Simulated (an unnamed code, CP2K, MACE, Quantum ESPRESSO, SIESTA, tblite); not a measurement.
# Bulk modulus of random diamond-structure alloy of Si and Ge (64 atoms) across programs

How stiff is random diamond-structure alloy of Si and Ge (64 atoms) under an even change of volume, and do other programs and learned potentials give the same pressure and slope as plane waves?

The results are calculated values.

### Step 1. The cell

The cell holds 64 atoms (33 Si and 31 Ge), with edges of 11.08, 11.08 and 11.08 Å. Recipe: diamond-structure Si, 2 x 2 x 2 conventional cells, 31 of 64 Si sites given to Ge at random (x = 0.484), lattice by Vegard's rule (a = 5.541 Å); minimised with a classical potential. Then the atoms were relaxed with MACE MP-0b3 medium in the fixed cell.

Bonds by pair of elements; cutoffs follow the first minimum of g(r), held within bounds set by covalent radii, and pairs that aren't listed don't count as bonded:

| pair A-B | cutoff (Å) | bonds | mean length (Å) | spread (Å) | shortest (Å) | B about A | A about B |
| --- | --- | --- | --- | --- | --- | --- | --- |
| Si-Si | 2.77 | 35 | 2.36 | 0.013 | 2.34 | 2.12 | 2.12 |
| Si-Ge | 2.83 | 62 | 2.40 | 0.01 | 2.38 | 1.88 | 2 |
| Ge-Ge | 2.88 | 31 | 2.44 | 0.008 | 2.43 | 2 | 2 |

### Step 2. The reference input

Quantum ESPRESSO 7.5: Kohn-Sham DFT, PBE, SSSP efficiency 1.3.0 pseudopotentials, plane waves. Its input, pw.in, for the unchanged cell:

```
&control
  calculation = 'scf'
  pseudo_dir = './pseudo'
  outdir = './tmp'
  disk_io = 'none'
  tprnfor = .true.
  tstress = .true.
/
&system
  ibrav = 0
  nat = 64
  ntyp = 2
  ecutwfc = 45
  ecutrho = 360
  nosym = .true.
  occupations = 'smearing'
  smearing = 'fd'
  degauss = 0.003675
/
&electrons
  conv_thr = 3.2e-07
  electron_maxstep = 100
  mixing_beta = 0.2
  mixing_mode = 'local-TF'
  diagonalization = 'david'
/
ATOMIC_SPECIES
Si 28.085 Si.upf
Ge 72.630 Ge.upf
CELL_PARAMETERS angstrom
11.08200 0.00000 0.00000
0.00000 11.08200 0.00000
0.00000 0.00000 11.08200
ATOMIC_POSITIONS crystal
Si 0.99980 0.99910 0.00081
Si 0.12472 0.12503 0.12497
Si 0.00169 0.24697 0.24764
Ge 0.12447 0.37042 0.37484
[... 58 atom lines left out ...]
Ge 0.74765 0.74984 0.49963
Ge 0.87513 0.87813 0.62733
K_POINTS gamma
```

```console
$ OMP_NUM_THREADS=1 mpirun -np 4 pw.x -in pw.in > output.txt
```

The job ended after 2.3 min (4 MPI ranks of Arm Neoverse V1, shared host; peak memory 3.2 GiB).

It converged with an r.m.s. force component of 0.079 eV/Å and a pressure of 2.8 GPa.

### Step 3. The levels

Every level solves the same cells as single points. CPU time is summed over a level's finished runs, on a host shared with the other runs, so it is rough; the force column is the median over cells of the r.m.s. difference of force components from the reference.

| level | basis or training data | k-points | runs finished | CPU time | peak memory (GiB) | force difference (meV/Å) |
| --- | --- | --- | --- | --- | --- | --- |
| QE, PBE | plane waves, SSSP efficiency, 45/360 Ry | Γ | 5 of 5 | 47 min | 3.4 | reference |
| CP2K double zeta, PBE | DZVP-MOLOPT-SR, GTH-PBE potentials, 350 Ry | Γ | 5 of 5 | - | - | 26 |
| SIESTA DZP, PBE | DZP orbitals, shift 0.01 Ry, mesh 300 Ry | Γ | 5 of 5 | - | - | 120 |
| CP2K double zeta, LDA | DZVP-MOLOPT-SR, GTH-PADE potentials, 350 Ry | Γ | 5 of 5 | - | - | 57 |
| tblite GFN1-xTB | tight binding with its own dispersion term | Γ | 5 of 5 | - | - | 135 |
| MACE MP-0b2 small | trained on PBE(+U) plane-wave data | - | 5 of 5 | - | - | 62 |
| MACE MP-0b3 medium | trained on PBE(+U) plane-wave data | - | 5 of 5 | - | - | 78 |

The reference's own r.m.s. force component runs from 76 to 84 meV/Å over these cells. MACE MP-0b3 medium relaxed the atoms, so in the cells that it relaxed its own forces are small, and its entry isn't an independent test there.

### Step 4. Pressure against volume

The cell is scaled evenly with fractional positions held. The unchanged volume is 21.265 Å³ an atom. Pressures in GPa:

| level | -6 % | -3 % | 0 | +3 % | +6 % |
| --- | --- | --- | --- | --- | --- |
| QE, PBE | 9.01 | 5.64 | 2.76 | 0.30 | -1.80 |
| CP2K double zeta, PBE | 9.64 | 6.23 | 3.31 | 0.81 | -1.33 |
| SIESTA DZP, PBE | 9.81 | 6.31 | 3.42 | 0.93 | -1.27 |
| CP2K double zeta, LDA | 3.26 | 0.29 | -2.23 | -4.36 | -6.15 |
| tblite GFN1-xTB | 16.96 | 12.38 | 8.53 | 5.27 | 2.52 |
| MACE MP-0b2 small | 6.99 | 4.35 | 2.06 | 0.10 | -1.57 |
| MACE MP-0b3 medium | 6.99 | 4.19 | 1.80 | -0.27 | -2.06 |

Energy less that of the unchanged cell at the same level, in meV an atom:

| level | -6 % | -3 % | +3 % | +6 % |
| --- | --- | --- | --- | --- |
| QE, PBE | 46.30 | 16.90 | -6.31 | -3.47 |
| CP2K double zeta, PBE | 50.28 | 18.85 | -8.07 | -6.93 |
| SIESTA DZP, PBE | 51.07 | 19.17 | -8.52 | -7.71 |
| CP2K double zeta, LDA | 2.91 | -4.00 | 13.24 | 34.28 |
| tblite GFN1-xTB | 99.57 | 41.42 | -27.28 | -42.62 |
| MACE MP-0b2 small | 35.08 | 12.64 | -4.19 | -1.16 |
| MACE MP-0b3 medium | 33.92 | 11.80 | -2.94 | 1.79 |

### Step 5. Moduli

From the three volumes nearest the unchanged one: B from the slope of pressure against ln V and from the curvature of the energy, the pressure that the slope of the energy implies, and the volume change at which the printed pressure crosses zero (a dash if it doesn't within the range).

| level | B from pressures (GPa) | B from energies (GPa) | printed pressure (GPa) | pressure from energies (GPa) | zero pressure at (%) |
| --- | --- | --- | --- | --- | --- |
| QE, PBE | 89.1 | 88.7 | 2.76 | 2.92 | +3.4 |
| CP2K double zeta, PBE | 90.4 | 90.2 | 3.31 | 3.38 | +4.1 |
| SIESTA DZP, PBE | 89.6 | 89.2 | 3.42 | 3.48 | +4.3 |
| CP2K double zeta, LDA | 77.5 | 77.4 | -2.23 | -2.16 | -2.7 |
| tblite GFN1-xTB | 118.5 | 118.4 | 8.53 | 8.63 | - |
| MACE MP-0b2 small | 70.8 | 70.8 | 2.06 | 2.11 | +3.2 |
| MACE MP-0b3 medium | 74.4 | 74.2 | 1.80 | 1.85 | +2.6 |

As a check by hand on the reference: from -3 to +3 % the pressure falls by 5.35 GPa while ln V grows by 0.0600, a ratio of 89.1 GPa.

### Step 6. Findings

The plane-wave reference (PBE) gives a bulk modulus of 89.1 GPa from its pressures, at a volume where its pressure is 2.76 GPa; that pressure crosses zero at +3.4 %. Other programs at PBE: CP2K double zeta, PBE 90.4 GPa (+1 %) and SIESTA DZP, PBE 89.6 GPa (+1 %); their pressures lie +0.55 to +0.65 GPa from the reference's. Other functionals: CP2K double zeta, LDA 77.5 GPa (-13 %); its pressure lies -4.99 GPa from the reference's.

Learned potentials: MACE MP-0b2 small 70.8 GPa (-21 %) and MACE MP-0b3 medium 74.4 GPa (-17 %); their pressures lie -0.97 to -0.70 GPa from the reference's. Tight binding: tblite GFN1-xTB 118.5 GPa (+33 %); its pressure lies +5.77 GPa from the reference's. The moduli are read at one volume but at unlike pressures, and a cell under tension is as a rule softer than one under compression. Moduli from the energies run from 71 to 118 GPa, within 10 % of those from pressures.

Caveats: Atoms are held in fractional coordinates, so these moduli are upper bounds to relaxed ones. Three points at finite strain give rough moduli, at the given volume rather than at zero pressure. Pressures at a fixed plane-wave cutoff or in a small atom-centred basis hold some basis error. The reference samples only Γ, in a cell whose shortest periodic width is 11 Å. The reference isn't exact: its cutoffs and mesh weren't converged further here. SIESTA's automatically made basis is far from complete, and its potentials were converted by us (checked for H, C, O, Si, Ge and Ca alone). The learned potentials mimic data converged in k, so the sampling error of the reference's coarse mesh counts against them here, while programs on the same mesh share it. Spin–orbit coupling is left out. Where levels are smeared, the DFT runs use Fermi–Dirac occupations at 580 K (0.05 eV), and energies are free energies.

[Logs are printed without paths, hosts, clocks, repeated set-up lines and the standing remarks that a program may print on its own settings, such as how far it seeks lower states.]

[Hosts, paths, dates, database ids (printed as entryN), source tags and the programs' standing remarks are cut or masked in the printed files.]
